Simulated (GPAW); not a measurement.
**Work function of Mo2NO2 MXene monolayer at several levels**

Aim: the work function of both faces of Mo2NO2 MXene monolayer, and its spread over functionals and bases.

Method: GPAW, PAW setups; layer in a repeated cell with vacuum, relaxation of atoms and in-plane cell, in the first sound run; inputs show where later runs differ, in GPAW 26.7.0.

This is a report of a sequence of runs, with most program output left out.

## Step 1: Starting point

The cell holds 5 atoms: 2 O, 2 Mo and 1 N. Cell: a = 2.953 Å, b = 2.953 Å, c = 20.592 Å, α = 90.0°, β = 90.0°, γ = 120.0°. Vacuum lies along c.

## Step 2: Relaxing the atoms

The atoms are relaxed first, since the surface dipole, and with it the work function, follows the positions of the outer layers.

The input, run.py:

```python
import json
import numpy as np
from ase import Atoms
from ase.filters import FrechetCellFilter
from ase.optimize import BFGS
from gpaw import GPAW, PW

slab = Atoms(
    ['O', 'Mo', 'N', 'Mo', 'O'],
    positions=[
        [-0.00000, 1.70505, 8.00000],
        [1.47662, 0.85253, 9.13089],
        [0.00000, 0.00000, 10.29616],
        [-0.00000, 1.70505, 11.46143],
        [1.47662, 0.85253, 12.59232]],
    cell=[[2.95324, 0.0, 0.0], [-1.47662, 2.55758, 0.0], [0.0, 0.0, 20.5923]],
    pbc=[True, True, True])

slab.calc = GPAW(mode=PW(600), xc='PBE', kpts={'size': (12, 12, 1), 'gamma': True},
                 occupations={'name': 'fermi-dirac', 'width': 0.05}, nbands='160%',
                 convergence={'density': 1e-05}, maxiter=200,
                 symmetry={'tolerance': 1e-3}, txt='slab.txt')
result = {}
# The in-plane cell is free; stress needs a cell that repeats along all three vectors
path = []
opt = BFGS(FrechetCellFilter(slab, mask=[1, 1, 0, 0, 0, 1]), maxstep=0.2)
opt.attach(lambda: path.append((slab.get_potential_energy(), slab.positions.tolist(), slab.get_forces().tolist())))
result['relaxed'] = bool(opt.run(fmax=0.02, steps=45))
result['path'] = path
result['cell'] = slab.cell.tolist()
print('in-plane lattice', slab.cell.cellpar().round(4)[[0, 1, 5]])
energy = slab.get_potential_energy()
fermi = slab.calc.get_fermi_level()
v = slab.calc.get_electrostatic_potential().mean((0, 1)) - fermi
n = slab.calc.get_pseudo_density().mean((0, 1))
L = slab.cell[2, 2]
z = np.arange(len(v)) * L / len(v)
low, high = slab.positions[:, 2].min(), slab.positions[:, 2].max()
below, above = np.interp([low - 5.8, high + 5.8], z, v)
slopes = [np.interp(x, z, np.gradient(v, z)) for x in (low - 5.8, high + 5.8)]
eps = np.array([[slab.calc.get_eigenvalues(k, s) for k in range(len(slab.calc.get_ibz_k_points()))]
                for s in range(slab.calc.get_number_of_spins())]) - fermi
top, bottom = eps[eps < 0].max(), eps[eps > 0].min()
dipole = slab.get_dipole_moment()[2]
print(f'energy {energy:.4f} eV, Fermi level {fermi:.4f} eV, dipole {dipole:.5f} e A')
print(f'potential 5.8 A off the faces, from the Fermi level: lower {below:.4f} eV, upper {above:.4f} eV')
print(f'slope of the potential there: lower {slopes[0]:.5f}, upper {slopes[1]:.5f} eV/A')
print(f'nearest levels on the mesh: {top:.4f} and {bottom:.4f} eV')
print('magnetic moment', round(slab.get_magnetic_moment(), 3))
result.update(energy=energy, fermi=fermi, dipole=dipole, below=below, above=above, slopes=slopes, edges=[top, bottom],
              z=z.tolist(), v=v.tolist(), n=n.tolist(), positions=slab.positions.tolist(),
              forces=slab.get_forces(apply_constraint=False).tolist(), moments=slab.get_magnetic_moments().tolist())
json.dump(result, open('result.json', 'w'))
```

On the command line:

```sh
OMP_NUM_THREADS=1 OPENBLAS_NUM_THREADS=1 python run.py
```

It took 22 min on 1 thread of Arm Neoverse V1, shared host; peak memory 0.41 GiB.

This run has no spin polarisation, although Mo can carry a moment.

Numbers from this step:

```
dipole along the normal                    : 3.29e-4 e·Å
levels nearest the Fermi level on the mesh : -0.01787, 0.007029 eV from the Fermi level
```

Electrostatic potential energy of an electron (without an applied field's), less the Fermi level, planar mean against z:

```csv
z (Å),"electrostatic potential energy of an electron (without an applied field's), less the Fermi level, planar mean (eV)"
0.0,7.00
0.5,7.00
1.0,7.00
1.5,7.00
2.0,7.00
2.5,7.00
3.0,7.00
3.5,7.00
4.0,7.00
4.5,7.00
5.0,7.00
5.5,6.99
6.0,6.93
6.5,6.55
7.0,3.86
7.5,-9.96
8.0,-8.76
8.5,-22.2
9.0,-28.1
9.5,-10.1
10.0,-8.36
10.5,-10.7
11.0,-7.98
11.5,-25.2
12.0,-25.7
12.5,-9.46
13.0,-11.9
13.5,2.48
14.0,6.36
14.5,6.90
15.0,6.98
15.5,7.00
16.0,7.00
16.5,7.00
17.0,7.00
17.5,7.00
18.0,7.00
18.5,7.00
19.0,7.00
19.5,7.00
20.0,7.00
20.5,7.00
```

The pseudo valence density, planar mean oscillates, so the rows of the table below give means over windows of 1 Å about each position, cut where the curve ends. Its maxima inside the range that stand out by 2 % of the span (Å: e/Å³): 7.6: 1.06, 8.8: 1.98, 10.3: 0.813, 11.8: 1.98, 13.0: 1.06. Its minima: 8.1: 0.767, 9.6: 0.539, 11.0: 0.539, 12.5: 0.767.

Table of pseudo valence density, planar mean by z; means over each step:

```csv
z (Å),"pseudo valence density, planar mean (e/Å³)"
4,8.0e-6
5,2.3e-4
6,0.00962
7,0.383
8,0.943
9,1.42
10,0.692
11,0.755
12,1.41
13,0.848
14,0.103
15,0.00208
16,5.7e-5
```

The relaxation lowered the energy of the cell by 0.394 eV (energies extrapolated to zero smearing; the optimiser's log prints free energies). The largest force left on a free atom is 0.011 eV/Å.

## Step 3: Plane waves, PBE

The work function is the vacuum plateau of the electrostatic potential less the Fermi level; a dipole layer lets the two faces have plateaus of their own.

This step: GPAW, PAW setups; slab in vacuum (GPAW 26.7.0).

The cell differs from the one that the last finished run ended in (c 20.592 → 21.392 Å).

run.py, as its differences from that of step 2:

```diff
@@ -3,4 +3,2 @@
 from ase import Atoms
-from ase.filters import FrechetCellFilter
-from ase.optimize import BFGS
 from gpaw import GPAW, PW
@@ -10,23 +8,16 @@
     positions=[
-        [-0.00000, 1.70505, 8.00000],
-        [1.47662, 0.85253, 9.13089],
-        [0.00000, 0.00000, 10.29616],
-        [-0.00000, 1.70505, 11.46143],
-        [1.47662, 0.85253, 12.59232]],
-    cell=[[2.95324, 0.0, 0.0], [-1.47662, 2.55758, 0.0], [0.0, 0.0, 20.5923]],
-    pbc=[True, True, True])
+        [-0.00000, 1.62434, 8.00000],
+        [1.40673, 0.81218, 9.23244],
+        [0.00000, 0.00000, 10.69614],
+        [-0.00000, 1.62434, 12.15984],
+        [1.40673, 0.81218, 13.39228]],
+    cell=[[2.81345, -0.0, 0.0], [-1.40673, 2.43652, 0.0], [0.0, 0.0, 21.3923]],
+    pbc=[True, True, False])
 
-slab.calc = GPAW(mode=PW(600), xc='PBE', kpts={'size': (12, 12, 1), 'gamma': True},
+slab.calc = GPAW(mode=PW(500), xc='PBE', kpts={'size': (12, 12, 1), 'gamma': True},
                  occupations={'name': 'fermi-dirac', 'width': 0.05}, nbands='160%',
                  convergence={'density': 1e-05}, maxiter=200,
+                 poissonsolver={'dipolelayer': 'xy'},
                  symmetry={'tolerance': 1e-3}, txt='slab.txt')
 result = {}
-# The in-plane cell is free; stress needs a cell that repeats along all three vectors
-path = []
-opt = BFGS(FrechetCellFilter(slab, mask=[1, 1, 0, 0, 0, 1]), maxstep=0.2)
-opt.attach(lambda: path.append((slab.get_potential_energy(), slab.positions.tolist(), slab.get_forces().tolist())))
-result['relaxed'] = bool(opt.run(fmax=0.02, steps=45))
-result['path'] = path
-result['cell'] = slab.cell.tolist()
-print('in-plane lattice', slab.cell.cellpar().round(4)[[0, 1, 5]])
 energy = slab.get_potential_energy()
```

Run time: 48 s. Hardware: 1 thread; peak memory 0.22 GiB.

Numbers from this step:

- dipole along the normal: -3.32e-4 e·Å
- levels nearest the Fermi level on the mesh: -0.01912, 0.007873 eV from the Fermi level
- upper work function: 6.997 eV
- lower work function: 6.989 eV

The electrostatic potential energy of an electron (without an applied field's), less the Fermi level, planar mean oscillates, so the rows of the table below give means over windows of 1.81 Å about each position, cut where the curve ends. Its maxima inside the range that stand out by 2 % of the span (Å: eV): 8.4: -8.70, 10.2: -6.01, 11.2: -6.01, 13.0: -8.69. Its minima: 8.0: -12.4, 9.3: -30.4, 10.7: -14.8, 12.1: -30.4, 13.4: -12.4.

Electrostatic potential energy of an electron (without an applied field's), less the Fermi level, planar mean against z; means over each step:

```csv
z (Å),"electrostatic potential energy of an electron (without an applied field's), less the Fermi level, planar mean (eV)"
0.91,6.99
2.71,6.99
4.52,6.99
6.33,6.74
8.14,-9.01
9.95,-16.1
11.76,-17.6
13.57,-4.00
15.38,6.92
17.20,6.99
19.00,7.00
20.81,7.00
```

The pseudo valence density, planar mean oscillates, so the rows of the table below give means over windows of 0.5 Å about each position, cut where the curve ends. Its maxima inside the range that stand out by 2 % of the span (Å: e/Å³): 8.02: 1.08, 9.17: 2.00, 10.70: 0.808, 12.22: 2.00, 13.37: 1.08. Its minima: 8.60: 0.751, 10.12: 0.548, 11.27: 0.548, 12.80: 0.751.

Pseudo valence density, planar mean against z; means over each step:

```csv
z (Å),"pseudo valence density, planar mean (e/Å³)"
5.0,4.5e-5
5.5,2.4e-4
6.0,0.00147
6.5,0.00991
7.0,0.0671
7.5,0.443
8.0,0.969
8.5,0.840
9.0,1.53
9.5,1.44
10.0,0.611
10.5,0.739
11.0,0.699
11.5,0.698
12.0,1.63
12.5,1.31
13.0,0.865
13.5,0.925
14.0,0.300
14.5,0.0470
15.0,0.00636
15.5,9.8e-4
16.0,1.7e-4
```

The potential is flat to 8.4e-4 eV/Å where it is read, so the vacuum is wide enough.

## Step 4: Self-consistent run: xc = "LDA"

The same geometry under LDA, to see how far the functional moves the levels against the vacuum.

run.py, as its differences from that of step 3:

```diff
@@ -16,3 +16,3 @@
 
-slab.calc = GPAW(mode=PW(500), xc='PBE', kpts={'size': (12, 12, 1), 'gamma': True},
+slab.calc = GPAW(mode=PW(500), xc='LDA', kpts={'size': (12, 12, 1), 'gamma': True},
                  occupations={'name': 'fermi-dirac', 'width': 0.05}, nbands='160%',
```

It took 49 s on 1 thread; peak memory 0.22 GiB.

This step gave:

- dipole along the normal: -3.31e-4 e·Å
- levels nearest the Fermi level on the mesh: -0.02071, 0.004282 eV from the Fermi level
- upper work function: 7.348 eV
- lower work function: 7.339 eV

The electrostatic potential energy of an electron (without an applied field's), less the Fermi level, planar mean by z:

z (Å), electrostatic potential energy of an electron (without an applied field's), less the Fermi level, planar mean (eV) and a bar from the least value:
```
      0.0        7.3 ##############################
      0.5        7.3 ##############################
      1.0        7.3 ##############################
      1.5        7.3 ##############################
      2.0        7.3 ##############################
      2.5        7.3 ##############################
      3.0        7.3 ##############################
      3.5        7.3 ##############################
      4.0        7.3 ##############################
      4.5        7.3 ##############################
      5.0        7.3 ##############################
      5.5        7.3 ##############################
      6.0        7.3 ##############################
      6.5        7.2 ##############################
      7.0        6.7 #############################
      7.5        2.6 ##########################
      8.0      -11.8 ##############
      8.5       -9.2 ################
      9.0      -25.7 ##
      9.5      -24.5 ###
     10.0       -7.6 #################
     10.5      -10.7 ###############
     11.0       -7.9 #################
     11.5      -10.1 ###############
     12.0      -28.0 
     12.5      -21.6 #####
     13.0       -8.4 #################
     13.5       -9.5 ################
     14.0        4.2 ###########################
     14.5        6.9 ##############################
     15.0        7.3 ##############################
     15.5        7.3 ##############################
     16.0        7.3 ##############################
     16.5        7.3 ##############################
     17.0        7.3 ##############################
     17.5        7.3 ##############################
     18.0        7.3 ##############################
     18.5        7.3 ##############################
     19.0        7.3 ##############################
     19.5        7.3 ##############################
     20.0        7.3 ##############################
     20.5        7.3 ##############################
     21.0        7.3 ##############################
```

Table of pseudo valence density, planar mean by z:

z (Å), pseudo valence density, planar mean (e/Å³) and a bar:
```
     0.00       0.00 
     0.57       0.00 
     1.15       0.00 
     1.72       0.00 
     2.29       0.00 
     2.87       0.00 
     3.44       0.00 
     4.01       0.00 
     4.58       0.00 
     5.16       0.00 
     5.73       0.00 
     6.30       0.00 
     6.88       0.03 #
     7.45       0.32 #####
     8.02       1.08 ################
     8.60       0.75 ###########
     9.17       2.00 ##############################
     9.74       0.79 ############
    10.31       0.66 ##########
    10.89       0.77 ############
    11.46       0.57 #########
    12.03       1.88 ############################
    12.61       0.98 ###############
    13.18       0.97 ###############
    13.75       0.62 #########
    14.33       0.07 #
    14.90       0.01 
    15.47       0.00 
    16.04       0.00 
    16.62       0.00 
    17.19       0.00 
    17.76       0.00 
    18.34       0.00 
    18.91       0.00 
    19.48       0.00 
    20.06       0.00 
    20.63       0.00 
    21.20       0.00
```

Force by atom:

```csv
atom,x (eV/Å),y (eV/Å),z (eV/Å),size
O1,0.00,0.00,1.06,1.06
Mo2,0.00,0.00,-0.26,0.26
N3,0.00,0.00,0.00,0.00
Mo4,0.00,0.00,0.26,0.26
O5,0.00,0.00,-1.06,1.06
```

The upper face's work function is 7.348 eV, against 6.997 eV in the first plane-wave PBE run at this geometry.

## Step 5: Self-consistent run: xc = "vdW-DF2"

The same geometry under vdW-DF2, to see how far the functional moves the levels against the vacuum (the van der Waals functionals take revPBE setups).

run.py, as its differences from that of step 4:

```diff
@@ -16,3 +16,3 @@
 
-slab.calc = GPAW(mode=PW(500), xc='LDA', kpts={'size': (12, 12, 1), 'gamma': True},
+slab.calc = GPAW(mode=PW(500), xc='vdW-DF2', kpts={'size': (12, 12, 1), 'gamma': True},
                  occupations={'name': 'fermi-dirac', 'width': 0.05}, nbands='160%',
```

It took 60 s on 1 thread; peak memory 0.36 GiB.

This step gave:

* dipole along the normal: -3.32e-4 e·Å
* levels nearest the Fermi level on the mesh: -0.004467, 0.001246 eV from the Fermi level
* upper work function: 7.598 eV
* lower work function: 7.589 eV

The upper face's work function is 7.598 eV, against 6.997 eV in the first plane-wave PBE run at this geometry.

## Step 6: Self-consistent run: xc = "RPBE"

The same geometry under RPBE, to see how far the functional moves the levels against the vacuum.

run.py, as its differences from that of step 5:

```diff
@@ -16,3 +16,3 @@
 
-slab.calc = GPAW(mode=PW(500), xc='vdW-DF2', kpts={'size': (12, 12, 1), 'gamma': True},
+slab.calc = GPAW(mode=PW(500), xc='RPBE', kpts={'size': (12, 12, 1), 'gamma': True},
                  occupations={'name': 'fermi-dirac', 'width': 0.05}, nbands='160%',
```

The job ended after 50 s (1 thread; peak memory 0.22 GiB).

Numbers from this step:

- levels nearest the Fermi level on the mesh: -0.02004, 0.009089 eV from the Fermi level
- upper work function: 6.860 eV
- lower work function: 6.851 eV

The electrostatic potential energy of an electron (without an applied field's), less the Fermi level, planar mean oscillates, so the rows of the table below give means over windows of 1.81 Å about each position, cut where the curve ends. Its maxima inside the range that stand out by 2 % of the span (Å: eV): 8.4: -8.79, 10.2: -6.10, 11.2: -6.10, 13.0: -8.78. Its minima: 8.0: -12.5, 9.3: -30.5, 10.7: -14.9, 12.1: -30.5, 13.4: -12.5.

The electrostatic potential energy of an electron (without an applied field's), less the Fermi level, planar mean by z; means over each step:

```csv
z (Å),"electrostatic potential energy of an electron (without an applied field's), less the Fermi level, planar mean (eV)"
0.91,6.85
2.71,6.85
4.52,6.85
6.33,6.60
8.14,-9.11
9.95,-16.2
11.76,-17.6
13.57,-4.12
15.38,6.78
17.20,6.86
19.00,6.86
20.81,6.86
```

The upper face's work function is 6.860 eV, against 6.997 eV in the first plane-wave PBE run at this geometry.

## Step 7: Self-consistent run: xc = "revPBE"

The same geometry under revPBE, to see how far the functional moves the levels against the vacuum.

run.py, as its differences from that of step 6:

```diff
@@ -16,3 +16,3 @@
 
-slab.calc = GPAW(mode=PW(500), xc='RPBE', kpts={'size': (12, 12, 1), 'gamma': True},
+slab.calc = GPAW(mode=PW(500), xc='revPBE', kpts={'size': (12, 12, 1), 'gamma': True},
                  occupations={'name': 'fermi-dirac', 'width': 0.05}, nbands='160%',
```

The job ended after 51 s (1 thread; peak memory 0.22 GiB).

Numbers from this step:

```
levels nearest the Fermi level on the mesh : -0.01999, 0.009520 eV from the Fermi level
upper work function                        : 6.864 eV
lower work function                        : 6.855 eV
```

The upper face's work function is 6.864 eV, against 6.997 eV in the first plane-wave PBE run at this geometry.

## Step 8: OptPBE vdW: xc = "optPBE-vdW"

The same geometry under optPBE-vdW, to see how far the functional moves the levels against the vacuum (the van der Waals functionals take revPBE setups).

run.py, as its differences from that of step 7:

```diff
@@ -16,3 +16,3 @@
 
-slab.calc = GPAW(mode=PW(500), xc='revPBE', kpts={'size': (12, 12, 1), 'gamma': True},
+slab.calc = GPAW(mode=PW(500), xc='optPBE-vdW', kpts={'size': (12, 12, 1), 'gamma': True},
                  occupations={'name': 'fermi-dirac', 'width': 0.05}, nbands='160%',
```

Run time: 60 s. Hardware: 1 thread; peak memory 0.36 GiB.

Numbers from this step:

* levels nearest the Fermi level on the mesh: -0.02081, 0.002592 eV from the Fermi level
* upper work function: 7.301 eV
* lower work function: 7.293 eV

The electrostatic potential energy of an electron (without an applied field's), less the Fermi level, planar mean oscillates, so the rows of the table below give means over windows of 1.81 Å about each position, cut where the curve ends. Its maxima inside the range that stand out by 2 % of the span (Å: eV): 8.4: -8.61, 10.2: -5.98, 11.2: -5.97, 13.0: -8.60. Its minima: 8.0: -12.2, 9.3: -30.3, 10.7: -14.7, 12.1: -30.3, 13.4: -12.2.

Electrostatic potential energy of an electron (without an applied field's), less the Fermi level, planar mean against z; means over each step:

```csv
z (Å),"electrostatic potential energy of an electron (without an applied field's), less the Fermi level, planar mean (eV)"
0.91,7.29
2.71,7.29
4.52,7.29
6.33,7.02
8.14,-8.87
9.95,-16.1
11.76,-17.5
13.57,-3.84
15.38,7.22
17.20,7.30
19.00,7.30
20.81,7.30
```

The upper face's work function is 7.301 eV, against 6.997 eV in the first plane-wave PBE run at this geometry.

(Part 1 of 2 ends here.)

[Logs are printed without paths, hosts, clocks, repeated set-up lines and the standing remarks that a program may print on its own settings, such as how far it seeks lower states.]

[Hosts, paths, dates, database ids (printed as entryN), source tags and the programs' standing remarks are cut or masked in the printed files.]
